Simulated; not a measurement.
# Ti2NCl2 MXene bilayer (AA) in a perpendicular field, part 2 of 2

What dipole does a perpendicular field induce in the Ti2NCl2 MXene bilayer (AA)? A positive field points along +c.

Plane-wave DFT, PBE-D3(BJ), built-in PAW (set soft_1); PAW set soft_1 (the session's first sound run).

So far. Step 7 (Atoms held, field 0.2 V/Å): The dipole is 0.149 e·Å. Step 8 (Single point, field 0.3 V/Å): The dipole is 0.224 e·Å.

### Step 9. Response, atoms held (continued)

Local field over the applied field, running mean. From the potentials at -0.05 and 0.05 V/Å; running mean over 2.5 Å. Local field over applied field against z:

z (Å), local field over applied field and a bar from the least value:
```
      4.5      1.000 ##############################
      5.0      0.999 ##############################
      5.5      0.995 ##############################
      6.0      0.983 ##############################
      6.5      0.949 ############################
      7.0      0.865 ##########################
      7.5      0.721 ######################
      8.0      0.545 ################
      8.5      0.370 ###########
      9.0      0.236 #######
      9.5      0.149 #####
     10.0      0.103 ###
     10.5      0.084 ###
     11.0      0.068 ##
     11.5      0.036 #
     12.0      0.007 
     12.5     -0.001 
     13.0     -0.002 
     13.5      0.000 
     14.0      0.000 
     14.5      0.000 
     15.0     -0.001 
     15.5     -0.002 
     16.0     -0.002 
     16.5     -0.001 
     17.0     -0.001 
     17.5      0.000 
     18.0      0.000 
     18.5     -0.001 
     19.0     -0.002 
     19.5      0.000 
     20.0      0.015 #
     20.5      0.050 ##
     21.0      0.075 ##
     21.5      0.089 ###
     22.0      0.116 ####
     22.5      0.176 #####
     23.0      0.279 ########
     23.5      0.432 #############
     24.0      0.611 ##################
     24.5      0.780 #######################
     25.0      0.904 ###########################
     25.5      0.966 #############################
     26.0      0.989 ##############################
     26.5      0.997 ##############################
     27.0      0.999 ##############################
     27.5      1.000 ##############################
```

Electrons, planar mean, per unit field. Induced electron density against z:

| z (Å) | induced electron density (e/Å³ per V/Å) |
| --- | --- |
| 4.5 | 1.4e-6 |
| 5.0 | 5.1e-6 |
| 5.5 | 1.9e-5 |
| 6.0 | 6.6e-5 |
| 6.5 | 2.2e-4 |
| 7.0 | 6.9e-4 |
| 7.5 | 0.00187 |
| 8.0 | 0.00364 |
| 8.5 | 0.00282 |
| 9.0 | 0.00110 |
| 9.5 | -5.2e-4 |
| 10.0 | -0.00110 |
| 10.5 | 0.00138 |
| 11.0 | 6.3e-4 |
| 11.5 | 2.1e-4 |
| 12.0 | 3.3e-6 |
| 12.5 | -8.9e-5 |
| 13.0 | 2.1e-5 |
| 13.5 | 2.4e-6 |
| 14.0 | -4.2e-5 |
| 14.5 | 3.4e-5 |
| 15.0 | 2.7e-5 |
| 15.5 | 1.1e-5 |
| 16.0 | -2.6e-6 |
| 16.5 | -1.7e-5 |
| 17.0 | -3.7e-5 |
| 17.5 | -2.5e-6 |
| 18.0 | 4.1e-5 |
| 18.5 | -3.8e-5 |
| 19.0 | 5.0e-5 |
| 19.5 | 8.2e-5 |
| 20.0 | -1.6e-4 |
| 20.5 | -2.6e-4 |
| 21.0 | -0.00132 |
| 21.5 | -4.3e-4 |
| 22.0 | 0.00138 |
| 22.5 | -2.3e-4 |
| 23.0 | -0.00153 |
| 23.5 | -0.00360 |
| 24.0 | -0.00306 |
| 24.5 | -0.00133 |
| 25.0 | -4.6e-4 |
| 25.5 | -1.4e-4 |
| 26.0 | -4.2e-5 |
| 26.5 | -1.2e-5 |
| 27.0 | -3.2e-6 |
| 27.5 | -8.8e-7 |

By hand: between -0.05 and 0.05 V/Å the dipole changes by 0.07451 e·Å, a slope of 0.7451 e·Å²/V. A perfect conductor of thickness t has p = ε₀AEt, so t = 180.95 × 0.7451 / 8.863 = 15.21 Å (e/ε₀ = 180.95 V·Å, A in Å²).

The induced dipole is that of a conductor 15.21 Å thick.

### Step 10. Varying the input

This step: plane-wave DFT, PBE-D3(BJ), built-in PAW (set soft_1).

A run with a changed input: it repeats the earlier run at 0.05 V/Å with scf.convergence.dr2_threshold from 1e-10 to 1e-09 and basis.ecutrho_ratio to 9.

input.yaml

```yaml
crystal:
  lattice:
    - [3.1991634229, 0.0, 0.0]
    - [-1.5995817114, 2.7705567951, 0.0]
    - [0.0, 0.0, 31.8157601643]
  atoms:
    - { symbol: Cl, position: [0.3333333333, 0.6666666667, 0.2828786725] }
    - { symbol: Ti, position: [0.6666666667, 0.3333333333, 0.3356756415] }
    - { symbol: "N", position: [0.0, 0.0, 0.3675883354] }
    - { symbol: Ti, position: [0.3333333333, 0.6666666667, 0.3995622616] }
    - { symbol: Cl, position: [0.6666666667, 0.3333333333, 0.4521312791] }
    - { symbol: Cl, position: [0.3333333333, 0.6666666667, 0.5478687209] }
    - { symbol: Ti, position: [0.6666666667, 0.3333333333, 0.6004377384] }
    - { symbol: "N", position: [0.0, 0.0, 0.6324116646] }
    - { symbol: Ti, position: [0.3333333333, 0.6666666667, 0.6643243585] }
    - { symbol: Cl, position: [0.6666666667, 0.3333333333, 0.7171213275] }
kpoints:
  mp_grid: { grid: [18, 18, 1] }
  band_path:
    path: [[0, 0, 0], [0.5, 0, 0], [0.33333333, 0.33333333, 0], [0, 0, 0]]
    npoints: 16
hamiltonian:
  xc: pbe
  dispersion: d3bj
  pseudopotentials: { kind: paw, paw: { folder: soft_1 } }
scf:
  occupations: { method: fermi_dirac, width: 0.02585 }
  convergence: { dr2_threshold: 1.0e-09 }
efield:
  axis: 3
  dipole_correction: true
  ramp_position: 0.97
  ramp_width: 0.06
  amplitude: 0.05
output:
  write_potential: true
  write_density: true
  volumetric_format: npy
basis:
  ecutrho_ratio: 9
```

On the command line:

```console
$ dft run input.yaml --threads 4 --pin off --max-ram 6144MiB --backend cpu --events-out ev --progress --plain --runs-dir out
```

Elapsed: 41 s, on 4 threads of Arm Neoverse V1, shared host; peak memory 1.2 GiB.

Numbers from this step:

* energy at zero smearing: -15104.5541 eV
* dipole along the normal: 0.03726 e·Å

Electronic bands along the path, in eV, zero at the Fermi level:

| point | band 41 | band 42 | band 43 | band 44 | band 45 | band 46 | band 47 | band 48 |
| --- | --- | --- | --- | --- | --- | --- | --- | --- |
| Γ | -0.74 | -0.74 | -0.74 | -0.74 | 0.41 | 0.43 | 1.22 | 1.22 |
| halfway | -1.56 | -1.52 | 0.13 | 0.14 | 0.42 | 0.50 | 1.12 | 1.26 |
| M | -2.20 | -2.17 | 1.06 | 1.06 | 1.22 | 1.24 | 1.73 | 1.74 |
| halfway | -1.40 | -1.38 | 0.60 | 0.61 | 0.78 | 0.81 | 1.61 | 1.63 |
| K | -0.06 | -0.05 | -0.05 | -0.04 | -0.04 | 0.04 | 1.79 | 1.82 |
| halfway | -1.24 | -1.15 | -0.42 | -0.41 | 0.98 | 1.02 | 1.25 | 1.33 |
| Γ | -0.74 | -0.74 | -0.74 | -0.74 | 0.41 | 0.43 | 1.22 | 1.22 |

| quantity | this run | earlier run | difference |
| --- | --- | --- | --- |
| dipole along the normal (e·Å) | 0.03726 | 0.03726 | 2.6e-7 |

The dipole moves by under 0.5 % or 5e-5 e·Å. The run took 12 SCF cycles against 13.

Of the bands kept, 3 cross the Fermi level on this path.

### Step 11. A changed input

This step: plane-wave DFT, PBE-D3(BJ), built-in PAW, but for the change named below.

An input spoilt on purpose, to show how the run answers: it repeats the earlier run at 0.05 V/Å with hamiltonian.xc from xc to XC, and scf.max_iter set to 50.

input.yaml, as its differences from that of step 10:

```diff
@@ -22,3 +22,3 @@
 hamiltonian:
-  xc: pbe
+  XC: pbe
   dispersion: d3bj
@@ -27,3 +27,4 @@
   occupations: { method: fermi_dirac, width: 0.02585 }
-  convergence: { dr2_threshold: 1.0e-09 }
+  convergence: { dr2_threshold: 1.0e-10 }
+  max_iter: 50
 efield:
@@ -38,3 +39 @@
   volumetric_format: npy
-basis:
-  ecutrho_ratio: 9
```

Elapsed: 0.02 s, on 4 threads; peak memory 0.021 GiB.

The input was rejected at the start.

The program's message: “Error: YAML parse error: error: line 23 column 3: unknown field `XC`, expected one of xc, dispersion, noncollinear_xc, pseudopotentials, hubbard, deformation_potential_offset, integrals”

A key was misspelt on purpose.

### Step 12. Summary of results

| Property | Result |
| --- | --- |
| gap without field | none |
| work function, upper face | 4.28 eV |
| equivalent conductor thickness, atoms held | 15.2 Å |

What this shows: The induced dipole equals that of a perfect conductor 15.21 Å thick, while the outer atoms lie 13.82 Å apart. There is no gap over 0.03 eV, with or without the field. The main runs have no spin polarisation; a magnetic state could lie lower and would change these results. The MXene's terminations sit over the metal atoms of its far layer; the site over carbon or nitrogen, which some compounds prefer, was not run.

[Logs are printed without paths, hosts, clocks, repeated set-up lines and the standing remarks that a program may print on its own settings, such as how far it seeks lower states.]

[Hosts, paths, dates, database ids (printed as entryN), source tags and the programs' standing remarks are cut or masked in the printed files.]

[Maps of the electrostatic potential energy from the program leave out the sawtooth potential of an applied field or a dipole correction, so their vacuum need not be flat; planar profiles and work functions include it.]
